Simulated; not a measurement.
## The puckered PAs monolayer under a gate

How does the puckered PAs monolayer take up charge from its gate?

Program: an electronic-structure code. Level of theory: plane-wave DFT, PBE-D3(BJ), built-in PAW, in the first sound run; inputs show where later runs differ. Results are calculated unless marked as measured.

### Step 1. The structure

The cell holds 4 atoms: 2 P and 2 As. Its edges and angles: a = 4.690 Å, b = 3.500 Å, c = 35.760 Å, α = 90.0°, β = 90.0°, γ = 90.0°. Vacuum lies along c.

### Step 2. Relaxing the slab

The starting cell is a guess, so the in-plane lattice and the atoms are relaxed first, with the slab cut off from its images along the normal.

Contents of input.yaml:

```yaml
crystal:
  lattice:
    - [4.69, 0.0, 0.0]
    - [0.0, 3.5, 0.0]
    - [0.0, 0.0, 35.7600000002]
  atoms:
    - { symbol: P, position: [0.09, 0.0, 0.4670022371] }
    - { symbol: As, position: [0.41, 0.5, 0.4697986577] }
    - { symbol: As, position: [0.91, 0.0, 0.5302013423] }
    - { symbol: P, position: [0.59, 0.5, 0.5329977629] }
  periodic: [true, true, false]
kpoints:
  mp_grid: { grid: [8, 10, 1] }
hamiltonian:
  xc: pbe
  dispersion: d3bj
scf:
  occupations: { method: fermi_dirac, width: 0.05 }
  convergence: { dr2_threshold: 1.0e-09 }
relax:
  f_tol: 0.004
  max_steps: 90
  cell: {}
output:
  write_potential: true
  write_density: true
  volumetric_format: npy
```

Command:

```console
$ dft run input.yaml --threads 4 --pin off --max-ram 8192MiB --backend cpu --events-out ev --progress --plain --runs-dir out
```

Numbers of over 12 decimals in the logs are rounded to 6 here.

The program printed:

```text
Warning: relax.cell: scf.convergence.dr2_threshold = 1e-9 eV is looser than the 2.61832196871e-10 eV advised for a relaxation that steers and ends on the stress (1e-10 eV for each atom of the cell: 4, times the square of relax.cell.stress_2d_tol = 0.05 N/m over 12.4 Å (the atoms' height at the walk's start and 5 Å past either face), 4.045e-2 GPa, over a crystal's default 0.05). What an SCF threshold leaves in a stress goes as its square root, and in the free energy as the threshold itself, and one threshold admits the most on a small cell: [figures from the program's tests cut] Set scf.convergence.dr2_threshold to 2.61832196871e-10 eV or tighter. [rest of the remark cut]
Engine: dft, aarch64-unknown-linux-gnu
Pseudopotentials: kind: paw
Pseudopotential: P, paw, valence charge 5, recommended cutoff 420 eV (normal), P.paw
Pseudopotential: As, paw, valence charge 15, recommended cutoff 420 eV (normal), As.paw
Functional definition: PBE
  parameter kappa = 0.804
  parameter beta = 0.066725
  exchange = pbe_x(kappa = kappa, mu = beta*pi^2/3)
  correlation = pbe_c(beta = beta)
Crystal: 4 atoms, lattice volume = 587.000 Å³
Basis set: ecut = 420 eV, 11447 PW (Γ), exchange–correlation on 64×48×480 points (8 copies of the dense FFT grid, shifted against one another)
Bands: 24, of which v1, the nominal top of the filled ones, is band 20 counted from 1 (19 counted from 0)
Symmetry: 4 space group operations
Space group: Pmn21 (ITA 31), of the structure as read, at distance tolerance 8.4e-5 Å
k-points: 30 of 80 (time reversal used)
Non-local potential: P, projectors of the file, l = 0: 2, l = 1: 2, l = 2: 2
Non-local potential: As, projectors of the file, l = 0: 2, l = 1: 2, l = 2: 3, l = 3: 1
PAW form: soft (Blöchl's): semilocal exchange-correlation on the pseudo side does not see the compensation charge
PAW one-centre angular grid: P, 110 points (default); XC on 64 Gauss nodes
PAW one-centre angular grid: As, 590 points (default); XC on 64 Gauss nodes
Initial density: superposition of atomic densities (neutral atoms: chi_scale 0, normalization atom), corrected by the library's trained network
Initial wavefunctions: pseudopotential atomic-orbital guess
Functional: x = pbe(κ = 0.804, μ = 0.219515), c = pbe(β = 0.066725)
SCF iter   1: F=—  HF=-11224.177964 eV  |F-HF|=—  |Δ(HF+E_count)|=         —  Δρ=1.15e-3  dr2=1.70e-2  ethr=1.77e-3  ⟨swp⟩=11.1  Hψ=4571  notcnv=0
preconditioner: auto → Resta (q_TF=auto, 1.744 Å⁻¹)  ε∞=1.6  [insulator: Δε(μ)=0.731 eV  Ē_g=8.549 eV  σ=0.050 eV  W_gap=1.00  n_scr=44 (ndim 8)  ℏωp=6.9 eV  f_vac=0.814  D(μ)=0.00/eV (n_scr^D=0)  ε∞_Penn≈1.6  vacuum switching on, ρ_ref=5.3e-3 e/Å³]
SCF iter   2: F=—  HF=-11224.176178 eV  |F-HF|=—  |Δ(HF+E_count)|=   1.79e-3  Δρ=4.68e-4  dr2=1.60e-3  ethr=4.25e-5  ⟨swp⟩=3.6  Hψ=1868  notcnv=0
SCF iter   3: F=—  HF=-11224.176204 eV  |F-HF|=—  |Δ(HF+E_count)|=   2.54e-5  Δρ=2.22e-4  dr2=1.84e-4  ethr=4.00e-6  ⟨swp⟩=3.0  Hψ=1283  notcnv=0
SCF iter   4: F=—  HF=-11224.176388 eV  |F-HF|=—  |Δ(HF+E_count)|=   1.85e-4  Δρ=7.69e-5  dr2=3.02e-5  ethr=4.59e-7  ⟨swp⟩=3.5  Hψ=1607  notcnv=0
SCF iter   5: F=—  HF=-11224.176417 eV  |F-HF|=—  |Δ(HF+E_count)|=   2.87e-5  Δρ=2.22e-5  dr2=2.80e-6  ethr=7.55e-8  ⟨swp⟩=3.2  Hψ=1598  notcnv=0
SCF iter   6: F=—  HF=-11224.176446 eV  |F-HF|=—  |Δ(HF+E_count)|=   2.94e-5  Δρ=4.68e-6  dr2=1.46e-7  ethr=7.01e-9  ⟨swp⟩=2.7  Hψ=1124  notcnv=0
SCF iter   7: F=—  HF=-11224.176446 eV  |F-HF|=—  |Δ(HF+E_count)|=   7.78e-8  Δρ=1.48e-6  dr2=1.09e-8  ethr=3.64e-10  ⟨swp⟩=3.2  Hψ=1261  notcnv=0
SCF iter   8: F=-11224.176447 eV  HF=-11224.176447 eV  |F-HF|=2.87e-9  |Δ(HF+E_count)|=   2.59e-8  Δρ=3.50e-7  dr2=5.88e-10  ethr=2.50e-12  ⟨swp⟩=9.6  Hψ=5977  notcnv=0
SCF 1 converged in 8 iterations: F = -11224.176447 eV  dr2 = 5.88e-10
  Residual-converged pass: ⟨swp⟩=1.1  Hψ=845  notcnv=0  max |occ|·‖R‖ = 6.9e-9 eV (tolerance 1.0e-8 eV)  dr2=5.88e-10  dr2_onsite=9.81e-11  max |Δocc| = 4.7e-14
  greatest PAW one-centre occupation: 0.999 electrons in one spin orbital (limit 2), on the As atom at site 1 (counted from 0), in its partial waves of l = 2
relax step   1: F+E_penalty+E_count = -11224.17644651 eV  Δ(F+E_penalty+E_count) = +0.000e0 eV  max|allowed force component| = 1.037e0 eV/Å  Δτ_max = 0.0000 Å  P = +0.952 N/m  Ω = 587.000 Å³  fix = [c, alpha, beta]  reactions: c +0.000 N/m  (8 SCF iters, accepted)
Crystal: 4 atoms, lattice volume = 566.864 Å³
Basis set: ecut = 420 eV, 11127 PW (Γ), exchange–correlation on 64×48×480 points (8 copies of the dense FFT grid, shifted against one another)
Initial density: handed on by an earlier stage of this run
Initial wavefunctions: those handed on with the density
iter 1 solved again at ethr=5.95e-5 eV; its pass at ethr=3.10e-3 eV (dr2=2.38e-2 eV) is discarded
SCF iter   1: F=—  HF=-11224.293747 eV  |F-HF|=—  |Δ(HF+E_count)|=         —  Δρ=2.42e-3  dr2=2.45e-2  ethr=5.95e-5  ⟨swp⟩=2.6  Hψ=5557  notcnv=0
preconditioner: auto → Resta (q_TF=auto, 1.754 Å⁻¹)  ε∞=1.7  [insulator: Δε(μ)=0.714 eV  Ē_g=8.494 eV  σ=0.050 eV  W_gap=1.00  n_scr=44 (ndim 8)  ℏωp=7.0 eV  f_vac=0.810  D(μ)=0.00/eV (n_scr^D=0)  ε∞_Penn≈1.7  vacuum switching on, ρ_ref=5.2e-3 e/Å³]
SCF iter   2: F=—  HF=-11224.289422 eV  |F-HF|=—  |Δ(HF+E_count)|=   4.32e-3  Δρ=1.22e-3  dr2=4.48e-3  ethr=5.95e-5  ⟨swp⟩=2.1  Hψ=1047  notcnv=0
SCF iter   3: F=—  HF=-11224.289785 eV  |F-HF|=—  |Δ(HF+E_count)|=   3.63e-4  Δρ=3.54e-4  dr2=7.46e-4  ethr=1.12e-5  ⟨swp⟩=3.0  Hψ=1354  notcnv=0
SCF iter   4: F=—  HF=-11224.289688 eV  |F-HF|=—  |Δ(HF+E_count)|=   9.73e-5  Δρ=1.04e-4  dr2=5.67e-5  ethr=1.86e-6  ⟨swp⟩=2.9  Hψ=1081  notcnv=0
SCF iter   5: F=—  HF=-11224.289677 eV  |F-HF|=—  |Δ(HF+E_count)|=   1.07e-5  Δρ=2.77e-5  dr2=8.92e-6  ethr=1.42e-7  ⟨swp⟩=3.0  Hψ=1480  notcnv=0
SCF iter   6: F=—  HF=-11224.289673 eV  |F-HF|=—  |Δ(HF+E_count)|=   3.42e-6  Δρ=7.46e-6  dr2=4.60e-7  ethr=2.23e-8  ⟨swp⟩=2.8  Hψ=1438  notcnv=0
SCF iter   7: F=—  HF=-11224.289704 eV  |F-HF|=—  |Δ(HF+E_count)|=   3.05e-5  Δρ=2.68e-6  dr2=5.56e-8  ethr=1.15e-9  ⟨swp⟩=3.3  Hψ=1584  notcnv=0
SCF iter   8: F=—  HF=-11224.289704 eV  |F-HF|=—  |Δ(HF+E_count)|=   1.88e-9  Δρ=8.07e-7  dr2=3.50e-9  ethr=1.39e-10  ⟨swp⟩=2.5  Hψ=1381  notcnv=0
SCF iter   9: F=-11224.289704 eV  HF=-11224.289704 eV  |F-HF|=7.11e-10  |Δ(HF+E_count)|=   1.52e-9  Δρ=1.78e-7  dr2=1.58e-10  ethr=2.50e-12  ⟨swp⟩=11.7  Hψ=5558  notcnv=0
SCF 2 converged in 9 iterations: F = -11224.289704 eV  dr2 = 1.58e-10
  greatest PAW one-centre occupation: 0.999 electrons in one spin orbital (limit 2), on the As atom at site 2 (counted from 0), in its partial waves of l = 2
[...]
relax step   5: F+E_penalty+E_count = -11224.32830668 eV  Δ(F+E_penalty+E_count) = -6.097e-3 eV  max|allowed force component| = 4.397e-2 eV/Å  Δτ_max = 0.0306 Å  P = -0.308 N/m  Ω = 567.940 Å³  energy of the carried Pulay correction = +3.619e-4 eV  fix = [c, alpha, beta]  reactions: c -0.000 N/m  (8 SCF iters, accepted)
relax step   6: F+E_penalty+E_count = -11224.33206645 eV  Δ(F+E_penalty+E_count) = -3.760e-3 eV  max|allowed force component| = 7.164e-2 eV/Å  Δτ_max = 0.0181 Å  P = +0.019 N/m  Ω = 558.797 Å³  energy of the carried Pulay correction = +5.399e-4 eV  fix = [c, alpha, beta]  reactions: c -0.000 N/m  (8 SCF iters, accepted)
relax step   7: F+E_penalty+E_count = -11224.33392162 eV  Δ(F+E_penalty+E_count) = -1.855e-3 eV  max|allowed force component| = 9.174e-3 eV/Å  Δτ_max = 0.0253 Å  P = -0.009 N/m  Ω = 554.948 Å³  energy of the carried Pulay correction = +6.156e-4 eV  fix = [c, alpha, beta]  reactions: c -0.000 N/m  (8 SCF iters, accepted)
relax step   8: F+E_penalty+E_count = -11224.33418415 eV  Δ(F+E_penalty+E_count) = -2.625e-4 eV  max|allowed force component| = 8.643e-3 eV/Å  Δτ_max = 0.0152 Å  P = +0.011 N/m  Ω = 552.761 Å³  energy of the carried Pulay correction = +6.589e-4 eV  fix = [c, alpha, beta]  reactions: c +0.000 N/m  (7 SCF iters, accepted)
relax step   9: F+E_penalty+E_count = -11224.33424031 eV  Δ(F+E_penalty+E_count) = -5.616e-5 eV  max|allowed force component| = 8.109e-3 eV/Å  Δτ_max = 0.0035 Å  P = -0.018 N/m  Ω = 552.007 Å³  energy of the carried Pulay correction = +6.738e-4 eV  fix = [c, alpha, beta]  reactions: c -0.000 N/m  (6 SCF iters, accepted)
relax step  10: F+E_penalty+E_count = -11224.33424097 eV  Δ(F+E_penalty+E_count) = -6.609e-7 eV  max|allowed force component| = 4.136e-3 eV/Å  Δτ_max = 0.0021 Å  P = +0.006 N/m  Ω = 552.330 Å³  energy of the carried Pulay correction = +6.674e-4 eV  fix = [c, alpha, beta]  reactions: c +0.000 N/m  (6 SCF iters, accepted)
relax step  11: F+E_penalty+E_count = -11224.33424576 eV  Δ(F+E_penalty+E_count) = -4.789e-6 eV  max|allowed force component| = 1.409e-4 eV/Å  Δτ_max = 0.0008 Å  P = -0.001 N/m  Ω = 552.299 Å³  energy of the carried Pulay correction = +6.680e-4 eV  fix = [c, alpha, beta]  reactions: c -0.000 N/m  (5 SCF iters, accepted)
Basis set: ecut = 420 eV, 10775 PW (Γ), exchange–correlation on 60×48×480 points (8 copies of the dense FFT grid, shifted against one another)
Initial wavefunctions: pseudopotential atomic-orbital guess (no wavefunctions were taken with the density)
iter 1 solved again at ethr=1.41e-6 eV; its pass at ethr=3.10e-3 eV (dr2=5.65e-4 eV) is discarded
SCF iter   1: F=—  HF=-11224.333775 eV  |F-HF|=—  |Δ(HF+E_count)|=         —  Δρ=1.50e-5  dr2=3.00e-7  ethr=1.41e-6  ⟨swp⟩=4.9  Hψ=7002  notcnv=0
eigensolver tolerance schedule: the retry pair's looser diagonalisation over-reported the residual by 1881.57 of it (diagonalisation noise at 6.00 of the residual, at the tolerance the schedule requests for it); recorded, not acted on — ethr = c·dr2/N_el stays at c = 1.0e-1
preconditioner: auto → Resta (q_TF=auto, 1.761 Å⁻¹)  ε∞=1.7  [insulator: Δε(μ)=0.585 eV  Ē_g=8.516 eV  σ=0.050 eV  W_gap=0.99  n_scr=42 (ndim 8)  ℏωp=7.1 eV  f_vac=0.812  D(μ)=0.00/eV (n_scr^D=0)  ε∞_Penn≈1.7  vacuum switching on, ρ_ref=5.3e-3 e/Å³]
SCF iter   2: F=—  HF=-11224.333801 eV  |F-HF|=—  |Δ(HF+E_count)|=   2.58e-5  Δρ=7.44e-6  dr2=9.02e-8  ethr=7.50e-10  ⟨swp⟩=4.6  Hψ=2270  notcnv=0
SCF iter   3: F=—  HF=-11224.333805 eV  |F-HF|=—  |Δ(HF+E_count)|=   4.40e-6  Δρ=2.70e-6  dr2=6.52e-8  ethr=2.26e-10  ⟨swp⟩=2.6  Hψ=1382  notcnv=0
SCF iter   4: F=—  HF=-11224.333805 eV  |F-HF|=—  |Δ(HF+E_count)|=   1.94e-7  Δρ=1.17e-6  dr2=2.39e-9  ethr=1.63e-10  ⟨swp⟩=3.0  Hψ=1115  notcnv=0
SCF iter   5: F=—  HF=-11224.333805 eV  |F-HF|=—  |Δ(HF+E_count)|=   2.18e-7  Δρ=2.49e-7  dr2=5.95e-10  ethr=2.50e-12  ⟨swp⟩=15.4  Hψ=6384  notcnv=0
SCF iter   6: F=-11224.333805 eV  HF=-11224.333805 eV  |F-HF|=1.69e-9  |Δ(HF+E_count)|=   3.38e-9  Δρ=5.38e-8  dr2=1.59e-11  ethr=1.49e-12  ⟨swp⟩=9.0  Hψ=4519  notcnv=0
SCF 12 converged in 6 iterations: F = -11224.333805 eV  dr2 = 1.59e-11
relax step  12: F+E_penalty+E_count = -11224.33380542 eV  Δ(F+E_penalty+E_count) = +4.403e-4 eV  max|allowed force component| = 1.910e-4 eV/Å  Δτ_max = 0.0000 Å  P = -0.004 N/m  Ω = 552.299 Å³  fix = [c, alpha, beta]  reactions: c -0.000 N/m  stress off target by 5.73e-3 N/m on what of the cell is left free  SCF on the basis re-selected at this cell (its energy is not comparable with the rows above)  (6 SCF iters)
basis re-selected at this cell: Δ(F+E_penalty+E_count) = +4.403e-4 eV, ΔP = -0.003 N/m vs the last step (what re-selecting the basis moved, of the pressure what is left beyond the Pulay correction that the steps carried, after the strain that the cell walked since its last selection, with what the two solves' SCF thresholds leave and, on support functions, any second-order correction that the steps lacked; it is no measure of the basis error at this ecutwfc). The dense FFT grid was sized anew with the basis: this SCF ran on 30×24×240 points, the steps before it on 32×24×240, so part of this shift can come from that change (see relax.cell in the input reference). [rest of the remark cut]
SCF converged after 6 iterations
Free energy (F): -11224.333805 eV
Harris-Foulkes:  -11224.333805 eV  (|F-HF|=1.69e-9)
Internal energy: -11224.333720 eV  (E = F + TS)
E sigma→0 (E₀):  -11224.333763 eV
Entropy (-TS):   -0.000085 eV (-0.021 meV/atom)
Fermi energy:    -4.135370 eV
--- Per-component energies (eV) ---
  E_band       = -1018.829210
  E_kinetic    = 343.347296
  E_local      = -73977.292042  (includes V_loc(G=0)·N_el)
  E_nonlocal   = -1272.811273
  E_hartree    = 36857.900720
  E_xc         = -279.948304
  E_vxc        = -277.885742  (∫ρ·V_xc dr)
  E_paw        = -4808.409508  (= ΣΔE_a)
  E_vpaw       = 450.011099  (= ΣTr[D̂ρ^β])
  E_aug_tail   = 0.000023  (compensation charges beyond the density's cutoff)
  E_ewald      = 31913.901562
  E_disp       = -1.022195  (pairwise vdW)
  E_smearing   = -0.000085  (= −TS)
  E_closure    = 0.000000  (closes the sum)
  Σ components = -11224.333805   (vs F -11224.333805, Δ=0.00e0)
--- Forces (eV/Å), atoms counted from 1 ---
  atom   1  P     -0.00001670    -0.00000000    -0.00019103
  atom   2  As     0.00001670     0.00000000    -0.00000556
  atom   3  As     0.00001670     0.00000000     0.00000556
  atom   4  P     -0.00001670    -0.00000000     0.00019103
  max |Σ_I F_I| component: 7.17e-9 eV/Å
--- 2D stress c σ (N/m, compression-positive) ---
       -0.005732      -0.000000       0.000000
       -0.000000      -0.002843       0.000000
        0.000000       0.000000      -0.000000
  P = ½ c Tr σ = -0.0043 N/m
--- Band table (eV; the first three rows and the last of 30) ---
  k-point 0: bands = [... 16 lower, -7.8491, -6.4137, -6.0996, -4.7209, -3.8521, -2.8360, -1.9582, -1.1452]
  k-point 1: bands = [... 16 lower, -8.2248, -6.5046, -6.3155, -4.7877, -3.7673, -2.0721, -1.7804, -1.3310]
  k-point 2: bands = [... 16 lower, -8.4622, -6.9097, -6.1763, -5.0452, -3.4970, -2.8043, -1.2520, -0.7121]
  k-point 29: bands = [... 16 lower, -9.0410, -9.0410, -6.1624, -6.1624, -2.0532, -2.0532, 0.1249, 0.1249]
  the weakly bound empty levels are not read free of the cell's end (no_gap_told)
--- Relaxed structure (11 steps of the walk, 11 accepted, 1 SCFs on fresh bases) ---
  F+E_penalty+E_count = -11224.33380542 eV   max|allowed force component| = 1.910e-4 eV/Å   (the final SCF, on the basis selected at the relaxed cell)
  cell:  # Å, volume = 552.2989 Å³
    - [4.386975, 0, 0]
    - [0, 3.520558, 0]
    - [0, 0, 35.7600000002]
  atoms:
    - { symbol: P, position: [0.069186, 0, 0.470707] }
    - { symbol: As, position: [0.430814, 0.500000, 0.465483] }
    - { symbol: As, position: [0.930814, 0, 0.534517] }
    - { symbol: P, position: [0.569186, 0.500000, 0.529293] }
```

Wall time 2.2 min (4 threads of Arm Neoverse V1, shared host); peak memory 0.93 GiB.

Step by step:

```tsv
step	energy less that of the first step (eV)	largest force component (eV/Å)	volume (Å³)
1	0.0000	1.0367	587.00
2	-0.1133	0.2358	566.86
3	-0.1327	0.1227	570.87
4	-0.1458	0.0876	571.51
5	-0.1519	0.0440	567.94
6	-0.1556	0.0716	558.80
7	-0.1575	0.0092	554.95
8	-0.1577	0.0086	552.76
9	-0.1578	0.0081	552.01
10	-0.1578	0.0041	552.33
11	-0.1578	0.0001	552.30
12*	-0.1574	0.0002	552.30
```

Relaxation steps marked * repeat the geometry before them on a plane-wave basis chosen anew for their cell, so energy and pressure can jump there.

Forces are held to the 4 operations that the run works with; a distortion that breaks them can't arise in this run.

```tsv
cell as run	before	after	change
a (Å)	4.690	4.387	-6.5 %
b (Å)	3.500	3.521	+0.6 %
```

The atoms that moved most (Å, along periodic axes as changes of fractional coordinates times the final cell, across vacuum about the mean position):

```tsv
atom	dx	dy	dz	length
As3	0.091	0.000	0.154	0.179
As2	0.091	0.000	-0.154	0.179
P4	-0.091	0.000	-0.132	0.161
P1	-0.091	0.000	0.132	0.161
```

Final coordinates:

```xyz
4
Lattice="4.3870 0.0000 0.0000 0.0000 3.5206 0.0000 0.0000 0.0000 35.7600" Properties=species:S:1:pos:R:3
P     0.3035    0.0000   16.8325
As    1.8900    1.7603   16.6457
As    4.0835    0.0000   19.1143
P     2.4970    1.7603   18.9275
```

The lattice constant a goes from 4.690 to 4.387 Å.

(Continued in part 2 of 3.)

[Logs are printed without paths, hosts, clocks, repeated set-up lines and the standing remarks that a program may print on its own settings, such as how far it seeks lower states.]

[Hosts, paths, dates, database ids (printed as entryN), source tags and the programs' standing remarks are cut or masked in the printed files.]

[Maps of the electrostatic potential energy from the program leave out the sawtooth potential of an applied field or a dipole correction, so their vacuum need not be flat; planar profiles and work functions include it.]
